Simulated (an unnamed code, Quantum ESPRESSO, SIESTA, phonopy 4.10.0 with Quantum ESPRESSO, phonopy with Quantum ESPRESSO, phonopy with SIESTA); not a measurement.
# Cs3SeI (Pm-3m): what a setting does to phonons from forces

Wanted: convergence of finite-displacement phonons of Cs3SeI (Pm-3m).

Main program and level: Quantum ESPRESSO 7.5; DFT LDA, scalar-relativistic, plane waves, JTH PAW pseudopotentials (first level).

The structure was built from a prototype and need not be the compound's stable phase.

**1. Starting point**

Symmetry: Pm-3m, No. 221, cubic system. The conventional cell has a = 6.935 Å, b = 6.935 Å, c = 6.935 Å, α = 90.00°, β = 90.00°, γ = 90.00°. Nearest to Se lie 6 Cs at 3.47 Å. Cs has 2 Se at 3.47 Å nearest. Farther neighbours and most contacts between anions are not listed.

**2. A probe with smearing**

A cheap run with smearing and empty bands tells whether the crystal has a gap, which sets the smearing width and the k meshes later on.

This step: DFT LDA, scalar-relativistic, plane waves, PAW; PAW set soft_1 (unnamed code).

input.yaml

```yaml
crystal:
  lattice:
    - [6.935, 0.0, 0.0]
    - [0.0, 6.935, 0.0]
    - [0.0, 0.0, 6.935]
  atoms:
    - { symbol: I, position: [0.0, 0.0, 0.0] }
    - { symbol: Se, position: [0.5, 0.5, 0.5] }
    - { symbol: Cs, position: [0.5, 0.5, 0.0] }
    - { symbol: Cs, position: [0.5, 0.0, 0.5] }
    - { symbol: Cs, position: [0.0, 0.5, 0.5] }
kpoints:
  mp_grid: { grid: [4, 4, 4] }
hamiltonian:
  xc: lda
  pseudopotentials: { kind: paw, paw: { folder: soft_1 }, xc_functional: pbe }
scf:
  occupations: { method: gaussian, width: 0.1 }
output:
  forces: true
  stress: true
  eigenvalues: true
```

Command:

```
> dft run input.yaml --threads 4 --pin off --max-ram 9216MiB --backend cpu --events-out ev --progress --plain --runs-dir out
```

Numbers of over 12 decimals in the logs are rounded to 6 here.

The program printed:

```text
Engine: dft, aarch64-unknown-linux-gnu
Pseudopotentials: kind: paw
Pseudopotential: I, paw, valence charge 17, recommended cutoff 420 eV (normal), soft_1/I.paw
Pseudopotential: Se, paw, valence charge 16, recommended cutoff 420 eV (normal), soft_1/Se.paw
Pseudopotential: Cs, paw, valence charge 9, recommended cutoff 420 eV (normal), soft_1/Cs.paw
Functional definition: SPW92
  exchange = slater_x
  correlation = pw_c
Crystal: 5 atoms, lattice volume = 333.533 Å³
Basis set: ecut = 420 eV, 6619 PW (Γ)
Bands: 36, of which v1, the nominal top of the filled ones, is band 30 counted from 1 (29 counted from 0)
Symmetry: 48 space group operations
Space group: Pm-3m (ITA 221), of the structure as read, at distance tolerance 6.9e-5 Å
k-points: 10 of 64
Non-local potential: I, projectors of the file, l = 0: 2, l = 1: 2, l = 2: 2, l = 3: 1
Non-local potential: Se, projectors of the file, l = 0: 2, l = 1: 2, l = 2: 3, l = 3: 1
[...]
--- Forces (eV/Å), atoms counted from 1 ---
  atom   1  I     -0.00000000     0.00000000    -0.00000000
  atom   2  Se     0.00000000    -0.00000000     0.00000000
  atom   3  Cs     0.00000000     0.00000000     0.00000000
  atom   4  Cs     0.00000000    -0.00000000     0.00000000
  atom   5  Cs     0.00000000     0.00000000     0.00000000
  max |Σ_I F_I| component: 2.47e-29 eV/Å
--- Stress (GPa, compression-positive) ---
       -1.062460      -0.000000       0.000000
        0.000000      -1.062460       0.000000
       -0.000000       0.000000      -1.062460
  P = ⅓ Tr σ = -1.0625 GPa (-10.625 kbar)
--- Band table (eV; the first three rows and the last of 10) ---
  k-point 0: bands = [... 26 lower, 0.5385, 2.4530, 2.4530, 2.4530, 3.3491, 4.7659, 4.7659, 5.2871, ... 1 higher]
  k-point 1: bands = [... 26 lower, 0.5253, 1.9720, 2.4050, 2.4050, 3.7852, 4.9353, 5.0525, 5.4117, ... 1 higher]
  k-point 2: bands = [... 26 lower, 0.5123, 1.5861, 2.3609, 2.3609, 4.4917, 4.7800, 5.5294, 5.6005, ... 1 higher]
  k-point 9: bands = [... 26 lower, 0.4895, 1.4185, 1.4185, 1.4185, 5.1177, 5.3852, 5.3852, 5.3852, ... 1 higher]
[key lines of the parts left out:]
SCF converged after 10 iterations
Free energy (F): -29259.520879 eV
Fermi energy:    2.907242 eV
```

Wall time 6.1 s (4 threads of Arm Neoverse V1, shared host); peak memory 0.67 GiB.

Worked out from the results:

| Item | Value |
| --- | --- |
| pressure | -1.062 GPa |
| gap on the k-mesh | 0.8960 eV |
| volume per atom | 66.71 Å³ |

A gap of 0.90 eV opens on this mesh, so the crystal is taken as an insulator; the start stands at -1.1 GPa.

**3. Relaxing the cell, Quantum ESPRESSO LDA**

A level has its own equilibrium cell, which is sought here; levels that aren't relaxed below take the first one's cell. Plane waves with JTH PAW potentials: the basis doesn't move with the atoms and converges with the cutoff.

This step: DFT LDA, scalar-relativistic, plane waves, JTH PAW pseudopotentials (Quantum ESPRESSO 7.5).

relax.py

```python
import os
import numpy as np
from ase.io import read, write
from ase.calculators.espresso import Espresso, EspressoProfile
from ase.constraints import FixSymmetry
from ase.optimize import BFGS
from ase.filters import FrechetCellFilter

def calculator(label):
    return Espresso(profile=EspressoProfile(command='mpirun -n 4 pw.x -nk 4', pseudo_dir=os.path.abspath('pseudo')), directory=label,
                    pseudopotentials={'I': 'I.upf', 'Se': 'Se.upf', 'Cs': 'Cs.upf'}, kpts=(4, 4, 4),
                    input_data=dict(ecutwfc=54.0, ecutrho=270.0, occupations='smearing', smearing='gaussian', degauss=0.002, conv_thr=1e-10,
                                    mixing_beta=0.7, electron_maxstep=200, tprnfor=True, tstress=True, disk_io='none'))

atoms = read('POSCAR')
atoms.set_constraint(FixSymmetry(atoms, symprec=1e-3))
atoms.calc = calculator('relax')
opt = BFGS(FrechetCellFilter(atoms), trajectory='relax.traj')
if not opt.run(fmax=0.002, steps=80):
    raise RuntimeError('relaxation not converged')
print('cell', atoms.cell.cellpar().round(4), 'volume per atom', round(atoms.get_volume() / len(atoms), 4))
```

POSCAR

```
I  Se Cs
 1.0000000000000000
     6.9349999999999996    0.0000000000000000    0.0000000000000000
     0.0000000000000000    6.9349999999999996    0.0000000000000000
     0.0000000000000000    0.0000000000000000    6.9349999999999996
 I   Se  Cs 
   1   1   3
Direct
  0.0000000000000000  0.0000000000000000  0.0000000000000000
  0.5000000000000000  0.5000000000000000  0.5000000000000000
  0.5000000000000000  0.5000000000000000  0.0000000000000000
  0.5000000000000000  0.0000000000000000  0.5000000000000000
  0.0000000000000000  0.5000000000000000  0.5000000000000000
```

Command:

```
> python relax.py
```

The program printed:

```text
[clock times left out]
Step          Energy          fmax
BFGS:    0   -23958.423789        0.454577
BFGS:    1   -23958.431924        0.444146
BFGS:    2   -23958.569341        0.060387
BFGS:    3   -23958.568592        0.012637
BFGS:    4   -23958.569122        0.000373
cell [ 6.6199  6.6199  6.6199 90.     90.     90.    ] volume per atom 58.0204
```

The steps of the relaxation:

```tsv
step	energy less that of the first step (eV)	volume (Å³)
1	0.0000	333.53
2	-0.0081	332.24
3	-0.1456	294.67
4	-0.1448	289.16
5	-0.1453	290.10
```

```tsv
conventional cell, symmetrised	before	after	change
a (Å)	6.935	6.620	-4.5 %
b (Å)	6.935	6.620	-4.5 %
c (Å)	6.935	6.620	-4.5 %
volume (Å³/atom)	66.71	58.02	-13.0 %
```

The relaxed structure:

```
CELL_PARAMETERS angstrom
6.61988 0.00000 0.00000
0.00000 6.61988 0.00000
0.00000 0.00000 6.61988
ATOMIC_POSITIONS crystal
I 0.00000 0.00000 0.00000
Se 0.50000 0.50000 0.50000
Cs 0.50000 0.50000 0.00000
Cs 0.50000 0.00000 0.50000
Cs 0.00000 0.50000 0.50000
```

Numbers from this step:

```
volume per atom : 58.02 Å³
```

The cutoff is raised for this step, since the stress converges more slowly than the forces and a low one would shrink the cell.

**4. Displaced cells, Quantum ESPRESSO LDA (own cell)**

At the zone centre all cells move alike, so single atoms of the unit cell are moved, by 0.02 Å along the few directions that symmetry leaves unlike. A plane-wave run of another program serves as the yardstick of the series.

forces.py

```python
import os
import numpy as np
from ase.io import read, write
from ase.calculators.espresso import Espresso, EspressoProfile
from glob import glob

def calculator(label):
    return Espresso(profile=EspressoProfile(command='mpirun -n 4 pw.x -nk 4', pseudo_dir=os.path.abspath('pseudo')), directory=label,
                    pseudopotentials={'I': 'I.upf', 'Se': 'Se.upf', 'Cs': 'Cs.upf'}, kpts=(4, 4, 4),
                    input_data=dict(ecutwfc=40.0, ecutrho=200.0, occupations='smearing', smearing='gaussian', degauss=0.002, conv_thr=1e-10,
                                    mixing_beta=0.7, electron_maxstep=200, tprnfor=True, tstress=False, disk_io='none'))

forces = []
for name in sorted(glob('POSCAR-*')):
    atoms = read(name, format='vasp')
    atoms.calc = calculator(name.replace('POSCAR', 'disp'))
    forces.append(atoms.get_forces())
    print(name, 'energy', round(atoms.get_potential_energy(), 6), 'eV  largest force', round(float(abs(forces[-1]).max()), 5), 'eV/A', flush=True)
np.save('forces.npy', np.array(forces))
```

POSCAR

```
I  Se Cs
 1.0000000000000000
     6.6198800999999978    0.0000000000000000    0.0000000000000000
     0.0000000000000000    6.6198800999999978    0.0000000000000000
     0.0000000000000000    0.0000000000000000    6.6198800999999978
 I   Se  Cs 
   1   1   3
Direct
  0.0000000000000000  0.0000000000000000  0.0000000000000000
  0.4999999999999999  0.4999999999999999  0.4999999999999999
  0.4999999999999999  0.4999999999999999  0.0000000000000000
  0.4999999999999999  0.0000000000000000  0.4999999999999999
  0.0000000000000000  0.4999999999999999  0.4999999999999999
```

displace.py

```python
import phonopy
from phonopy.interface.calculator import read_crystal_structure, write_supercells_with_displacements

cell, info = read_crystal_structure('POSCAR', interface_mode='vasp')
ph = phonopy.Phonopy(cell, supercell_matrix=[1, 1, 1], primitive_matrix='P')
ph.generate_displacements(distance=0.02)
write_supercells_with_displacements('vasp', ph.supercell, ph.supercells_with_displacements)
ph.save('phonopy_disp.yaml')
print(len(ph.supercells_with_displacements), 'displaced supercells of', len(ph.supercell), 'atoms')
```

Command:

```
> python displace.py
> python forces.py
```

The program printed:

```text
POSCAR-001 energy -23958.420168 eV  largest force 0.0054 eV/A
POSCAR-002 energy -23958.419615 eV  largest force 0.05968 eV/A
POSCAR-003 energy -23958.419781 eV  largest force 0.05371 eV/A
```

The largest force components lie between 0.0054 and 0.060 eV/Å. The forces are taken at 40 Ry, well under the cutoff of the relaxation, so they carry a larger basis error.

**5. Force constants by phonopy, Quantum ESPRESSO LDA (own cell)**

Forces over shifts give the constants, symmetry fills in the rest, and the drift of the forces is removed so that the acoustic modes vanish at Γ.

phonons.py

```python
import numpy as np
import phonopy

ph = phonopy.load('phonopy_disp.yaml', produce_fc=False, is_nac=False)
f = np.load('forces.npy')
ph.forces = f - f.mean(axis=1, keepdims=True)
ph.produce_force_constants()
ph.symmetrize_force_constants()
ph.run_qpoints([[0, 0, 0]])
print('THz', np.round(ph.qpoints.frequencies[0], 3))
ph.set_irreps([0, 0, 0], degeneracy_tolerance=0.05)
ph.show_irreps()
```

Command:

```
> python phonons.py
```

The program printed:

```text
THz [-1.138 -1.138 -1.138 -0.891 -0.891 -0.891  0.     0.     0.     0.819
  0.819  0.819  3.833  3.833  3.833]

-------------------------------
  Irreducible representations
-------------------------------
q-point: [0. 0. 0.]
Point group: m-3m
Point group at q-point: m-3m

Original rotation matrices:

     1         2         3         4         5         6
 --------  --------  --------  --------  --------  --------
  1  0  0  -1  0  0   0 -1  0   0  1  0  -1  0  0   1  0  0
  0  1  0   0 -1  0   1  0  0  -1  0  0   0 -1  0   0  1  0
  0  0  1   0  0 -1   0  0  1   0  0 -1   0  0  1   0  0 -1

     7         8         9        10        11        12
 --------  --------  --------  --------  --------  --------
  0  1  0   0 -1  0   1  0  0  -1  0  0   0 -1  0   0  1  0
 -1  0  0   1  0  0   0 -1  0   0  1  0  -1  0  0   1  0  0
  0  0  1   0  0 -1   0  0 -1   0  0  1   0  0 -1   0  0  1

    13        14        15        16        17        18
 --------  --------  --------  --------  --------  --------
 -1  0  0   1  0  0   0  1  0   0 -1  0   0  0  1   0  0 -1
  0  1  0   0 -1  0   1  0  0  -1  0  0   1  0  0  -1  0  0
  0  0 -1   0  0  1   0  0 -1   0  0  1   0  1  0   0 -1  0

    19        20        21        22        23        24
 --------  --------  --------  --------  --------  --------
  0  0  1   0  0 -1   0  0  1   0  0 -1   0  0  1   0  0 -1
  0 -1  0   0  1  0  -1  0  0   1  0  0   0  1  0   0 -1  0
  1  0  0  -1  0  0   0 -1  0   0  1  0  -1  0  0   1  0  0

    25        26        27        28        29        30
 --------  --------  --------  --------  --------  --------
  0  0 -1   0  0  1   0  0 -1   0  0  1   0  0 -1   0  0  1
  1  0  0  -1  0  0   0 -1  0   0  1  0  -1  0  0   1  0  0
  0 -1  0   0  1  0  -1  0  0   1  0  0   0  1  0   0 -1  0

    31        32        33        34        35        36
 --------  --------  --------  --------  --------  --------
  0  0 -1   0  0  1   0  1  0   0 -1  0   1  0  0  -1  0  0
[...]
37        38        39        40        41        42
 --------  --------  --------  --------  --------  --------
[...]
43        44        45        46        47        48
 --------  --------  --------  --------  --------  --------
[...]
Transformation matrix:

 1.000  0.000  0.000
 0.000  1.000  0.000
 0.000  0.000  1.000

Rotation matrices after transformation matrix:

     E         i        C4        S4       C4^2       sgh
 --------  --------  --------  --------  --------  --------
[...]
C4        S4       C4^2       sgh       C2        sgd
 --------  --------  --------  --------  --------  --------
[...]
C4^2       sgh       C2        sgd       C3        S6
 --------  --------  --------  --------  --------  --------
[...]
C2        sgd       C3        S6        C4        S4
 --------  --------  --------  --------  --------  --------
[...]
C3        S6        C2        sgd       C3        S6
 --------  --------  --------  --------  --------  --------
[...]
C4        S4        C3        S6        C4        S4
 --------  --------  --------  --------  --------  --------
[...]
0  1  0   0 -1  0   0  0  1   0  0 -1   0  0  1   0  0 -1
  1  0  0  -1  0  0   1  0  0  -1  0  0   0 -1  0   0  1  0

    C3        S6        C2        sgd       C3        S6
 --------  --------  --------  --------  --------  --------
  0 -1  0   0  1  0  -1  0  0   1  0  0   0 -1  0   0  1  0
  0  0  1   0  0 -1   0  0  1   0  0 -1   0  0 -1   0  0  1
 -1  0  0   1  0  0   0  1  0   0 -1  0   1  0  0  -1  0  0

    C2        sgd       C3        S6        C4        S4
 --------  --------  --------  --------  --------  --------
 -1  0  0   1  0  0   0  1  0   0 -1  0   1  0  0  -1  0  0
  0  0 -1   0  0  1   0  0 -1   0  0  1   0  0 -1   0  0  1
  0 -1  0   0  1  0  -1  0  0   1  0  0   0  1  0   0 -1  0

Character table:

  1 (  -1.138): T1u
    ( 3,   0.0) ( 3, 180.0) ( 1,   0.0) ( 1, 180.0) ( 1, 180.0) ( 1,   0.0)
    ( 1,   0.0) ( 1, 180.0) ( 1, 180.0) ( 1,   0.0) ( 1, 180.0) ( 1,   0.0)
    ( 1, 180.0) ( 1,   0.0) ( 1, 180.0) ( 1,   0.0) ( 0,   0.0) ( 0,   0.0)
    ( 1, 180.0) ( 1,   0.0) ( 0,   0.0) ( 0,   0.0) ( 1,   0.0) ( 1, 180.0)
    ( 0,   0.0) ( 0,   0.0) ( 1, 180.0) ( 1,   0.0) ( 0,   0.0) ( 0,   0.0)
    ( 1,   0.0) ( 1, 180.0) ( 0,   0.0) ( 0,   0.0) ( 1,   0.0) ( 1, 180.0)
    ( 0,   0.0) ( 0,   0.0) ( 1, 180.0) ( 1,   0.0) ( 0,   0.0) ( 0,   0.0)
    ( 1, 180.0) ( 1,   0.0) ( 0,   0.0) ( 0,   0.0) ( 1,   0.0) ( 1, 180.0)

  4 (  -0.891): T2u
    ( 3,   0.0) ( 3, 180.0) ( 1, 180.0) ( 1,   0.0) ( 1, 180.0) ( 1,   0.0)
    ( 1, 180.0) ( 1,   0.0) ( 1, 180.0) ( 1,   0.0) ( 1,   0.0) ( 1, 180.0)
    ( 1, 180.0) ( 1,   0.0) ( 1,   0.0) ( 1, 180.0) ( 0,   0.0) ( 0,   0.0)
    ( 1,   0.0) ( 1, 180.0) ( 0,   0.0) ( 0,   0.0) ( 1, 180.0) ( 1,   0.0)
    ( 0,   0.0) ( 0,   0.0) ( 1,   0.0) ( 1, 180.0) ( 0,   0.0) ( 0,   0.0)
    ( 1, 180.0) ( 1,   0.0) ( 0,   0.0) ( 0,   0.0) ( 1, 180.0) ( 1,   0.0)
    ( 0,   0.0) ( 0,   0.0) ( 1,   0.0) ( 1, 180.0) ( 0,   0.0) ( 0,   0.0)
    ( 1,   0.0) ( 1, 180.0) ( 0,   0.0) ( 0,   0.0) ( 1, 180.0) ( 1,   0.0)

  7 (   0.000): T1u
[...]
10 (   0.819): T1u
[...]
13 (   3.833): T1u
    ( 3,   0.0) ( 3, 180.0) ( 1,   0.0) ( 1, 180.0) ( 1, 180.0) ( 1,   0.0)
    ( 1,   0.0) ( 1, 180.0) ( 1, 180.0) ( 1,   0.0) ( 1, 180.0) ( 1,   0.0)
    ( 1, 180.0) ( 1,   0.0) ( 1, 180.0) ( 1,   0.0) ( 0,   0.0) ( 0,   0.0)
    ( 1, 180.0) ( 1,   0.0) ( 0,   0.0) ( 0,   0.0) ( 1,   0.0) ( 1, 180.0)
    ( 0,   0.0) ( 0,   0.0) ( 1, 180.0) ( 1,   0.0) ( 0,   0.0) ( 0,   0.0)
    ( 1,   0.0) ( 1, 180.0) ( 0,   0.0) ( 0,   0.0) ( 1,   0.0) ( 1, 180.0)
    ( 0,   0.0) ( 0,   0.0) ( 1, 180.0) ( 1,   0.0) ( 0,   0.0) ( 0,   0.0)
    ( 1, 180.0) ( 1,   0.0) ( 0,   0.0) ( 0,   0.0) ( 1,   0.0) ( 1, 180.0)
```

Numbers from this step:

```
highest optical zone-centre mode (no LO-TO term) : 127.8 cm⁻¹
lowest optical zone-centre mode                  : -37.97 cm⁻¹
```

No LO-TO term; unit eigenvectors of the mass-weighted matrix. The modes at Γ (shares of kinetic energy by element, %) (negative means imaginary):

```tsv
mode	frequency (cm⁻¹)	symmetry	I %	Se %	Cs %
1	-38.0	T1u	47	4	49
2	-38.0	T1u	47	4	49
3	-38.0	T1u	47	4	49
4	-29.7	T2u	0	0	100
5	-29.7	T2u	0	0	100
6	-29.7	T2u	0	0	100
7	0.0	T1u	21	13	66
8	0.0	T1u	21	13	66
9	0.0	T1u	21	13	66
10	27.3	T1u	32	30	38
11	27.3	T1u	32	30	38
12	27.3	T1u	32	30	38
13	127.8	T1u	0	53	47
14	127.8	T1u	0	53	47
15	127.8	T1u	0	53	47
```

Displacements in mode 3 (-38.0 cm⁻¹), the largest set to 1:
```
I1  -0.05 -0.82  1.00
Se2 -0.02 -0.31  0.38
Cs3  0.03  0.56  0.20
Cs4  0.03 -0.16 -0.69
Cs5 -0.01  0.56 -0.69
```

Displacements in mode 12 (27.3 cm⁻¹), the largest set to 1:
```
I1   0.00  0.82 -0.76
Se2  0.00 -1.00  0.92
Cs3  0.00  0.29  0.71
Cs4  0.00 -0.77 -0.27
Cs5  0.00  0.29 -0.27
```

The lowest optical mode at Γ is imaginary, 38i cm⁻¹.

**6. Displaced cells, basis TZP**

Each added shell lets the density follow the moving atom better, at a higher cost. Strictly confined atomic orbitals (TZP) keep the basis small; forces then carry an error of the basis and a ripple from the real-space grid.

This step: DFT LDA, numerical atomic orbitals (TZP), PseudoDojo norm-conserving pseudopotentials converted to PSML (SIESTA 5.4.2).

forces.py

```python
import os
import numpy as np
from ase.io import read, write
from ase.units import Rydberg
from ase.calculators.siesta import Siesta
from ase.calculators.siesta.parameters import Species
from glob import glob

def calculator(label):
    return Siesta(label='siesta', directory=label, command='mpirun -n 4 siesta < PREFIX.fdf > PREFIX.out', xc='PW92', basis_set='TZP',
                  energy_shift=0.01 * Rydberg, mesh_cutoff=800 * Rydberg, spin='non-polarized', pseudo_path=os.path.abspath('pseudo'), symlink_pseudos=True,
                  species=[Species(symbol=e, basis_set='TZP', pseudopotential=e + '.psml') for e in ['I', 'Se', 'Cs']],
                  fdf_arguments={'kgrid.MonkhorstPack': ['4 0 0 0.0', '0 4 0 0.0', '0 0 4 0.0'], 'SCF.DM.Tolerance': 1e-6, 'MaxSCFIterations': 200, 'SCF.MustConverge': True,
                                 'ElectronicTemperature': '0.01 eV', 'SCF.Mixer.Weight': 0.2, 'SCF.Mixer.History': 8, 'Diag.ParallelOverK': True,
                                 'Grid.CellSampling': ['0.5 0.5 0.0', '0.5 0.0 0.5', '0.0 0.5 0.5']})

forces = []
for name in sorted(glob('POSCAR-*')):
    atoms = read(name, format='vasp')
    atoms.calc = calculator(name.replace('POSCAR', 'disp'))
    forces.append(atoms.get_forces())
    print(name, 'energy', round(atoms.get_potential_energy(), 6), 'eV  largest force', round(float(abs(forces[-1]).max()), 5), 'eV/A', flush=True)
np.save('forces.npy', np.array(forces))
```

POSCAR is that of step 4.

displace.py is that of step 4.

Command:

```
> python displace.py
> python forces.py
```

The program printed:

```text
POSCAR-001 energy -5565.372963 eV  largest force 0.00632 eV/A
POSCAR-002 energy -5565.372116 eV  largest force 0.08543 eV/A
POSCAR-003 energy -5565.372536 eV  largest force 0.07069 eV/A
```

The largest force components lie between 0.0063 and 0.085 eV/Å.

(Continued in part 2 of 3.)

[Host names and launcher messages were left out of these logs when they were recorded.]

[Logs are printed without paths, hosts, clocks, repeated set-up lines and the standing remarks that a program may print on its own settings, such as how far it seeks lower states.]

[Hosts, paths, dates, database ids (printed as entryN), source tags and the programs' standing remarks are cut or masked in the printed files.]
